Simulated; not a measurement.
System: SiSe2 (1T monolayer).

The cell holds 3 atoms: 1 Si and 2 Se. Its edges and angles: a = 3.508 Å, b = 3.508 Å, c = 28.900 Å, α = 90.0°, β = 90.0°, γ = 120.0°. Vacuum lies along c.

```xyz
3
Lattice="3.5082 0.0000 0.0000 -1.7541 3.0382 0.0000 0.0000 0.0000 28.9000" Properties=species:S:1:pos:R:3
Si    0.0000    0.0000   14.4500
Se    0.0000    2.0255   15.8863
Se    1.7541    1.0127   13.0137
```

The structure was relaxed with PBE. The runs that relaxed it are not among those shown.

Gaps computed with an electronic-structure code without a self-energy: PBE 0.48 eV and HSE06 1.12 eV.

**Question.** What gap should G0W0 on PBE give (6×6×1 mesh, 597 empty bands, screening to 90 eV, PAW set soft_1 files)?

About 1.51 eV: on its mesh the run moves the gap from 0.49 eV by +1.04 eV, and the mesh misses the edges by 0.01 eV. Among the scalar-relativistic levels given, HSE06 is nearest (−0.39 eV). Bands and cutoff are finite, so the gap is not at the basis limit. The miss can reach some tenths of an eV and take either sign; the mesh is an error of its own. The mesh in the plane is coarse for a sheet; gap and any exciton binding can still move on denser ones. The many-body steps are scalar-relativistic: spin-orbit coupling is not in them.

What the underlying runs cost (SiSe2, 3 atoms, k-mesh 6×6×1, cutoff 420 eV), all on 4 threads of Arm Neoverse V1, shared host:

| run | level | empty bands | screening cutoff | frequencies | wall time |
| --- | --- | --- | --- | --- | --- |
| SCF and bands | PBE | – | – | – | 2.6 s |
| G0W0 | PBE | 597 | 90 eV | contour deformation | 4.6 min |
| SCF and bands | HSE06 | – | – | – | 54 s |

[Paths, hosts, dates, memory and timing lines, banners, echoed tables and standing remarks are left out of the program output.]

[Logs are printed without paths, hosts, clocks, repeated set-up lines and the standing remarks that a program may print on its own settings, such as how far it seeks lower states.]

[Runs of the session that timed out or met a known fault of the program may be left out.]

[Cells called generated may have been cut or substituted from an entry of the Crystallography Open Database or the Materials Project.]

[Hosts, paths, dates, database ids (printed as entryN), source tags and the programs' standing remarks are cut or masked in the printed files.]
